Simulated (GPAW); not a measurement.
Records of electronic-structure calculations.

## P K ELNES/XANES of zinc-blende (GaP)₁₋ₓ(InP)ₓ at x = 0.5 from DFT

The cell holds 16 atoms: 4 In, 8 P and 4 Ga. Cell: a = 8.004 Å, b = 8.004 Å, c = 8.004 Å, α = 60.0°, β = 60.0°, γ = 60.0°. 16-atom zinc-blende cell, 4 of 8 Ga sites taken by In at random, lattice constants typed for the ends and interpolated (Vegard), atoms relaxed.

- method: X-ray absorption from dipole matrix elements to empty bands, plane-wave PAW LDA (and 2 further levels or steps)
- program: GPAW 26.7.0
- settings of one run: absorber element P, edge K, core hole XCH, cutoff 400 eV, 3×3×3 k-mesh, smearing width 0.04 eV, charge keyword -1 e, hole distance 8.004 Å, k mesh spectrum 4×4×4, empty bands 185, core width tabulated 0.53 eV
- cost: 6 runs, 36 min in all on 4 MPI ranks of Arm Neoverse N1, shared host (the runs of this entry)
- absorber and edge: P K, atom 4 of the ground-state input (counted from 1)
- surroundings: 2 Ga at 2.39 Å and 2 In at 2.51 Å (distorted tetrahedral)
- highest intensity below 16 eV: 3.9 eV above the zero, height 2.19
- photon energy of the zero, with the added terms: 2131.2 eV (raw 2147.0 eV; LDA puts this hole about 8 eV below PBE, itself good to a few eV)

The P K edge of atom 4, with 2 Ga at 2.39 Å and 2 In at 2.51 Å (distorted tetrahedral), has its highest intensity of the first 16 eV at 3.9 eV above the zero, near 2135 eV in photon energy (LDA puts this hole about 8 eV below PBE, itself good to a few eV), 2.2 times the mean level of the first 20 eV (Gaussian full width 0.9 eV up to 4 eV, rising linearly to 3.5 eV at 25 eV). The mesh is coarse (0.24 Å⁻¹ between points), so small maxima may be mesh ripples.

[Hosts, paths, dates, database ids (printed as entryN), source tags and the programs' standing remarks are cut or masked in the printed files.]

[Lists of maxima count a maximum above −3 eV only where it reaches 4 % of the highest in the window and stands out from its surroundings by 2 % of it (1.5 % where it reaches 55 %); shoulders and weaker maxima are passed over, and of the rest the first, up to two pre-edge ones and the few strongest are named.]
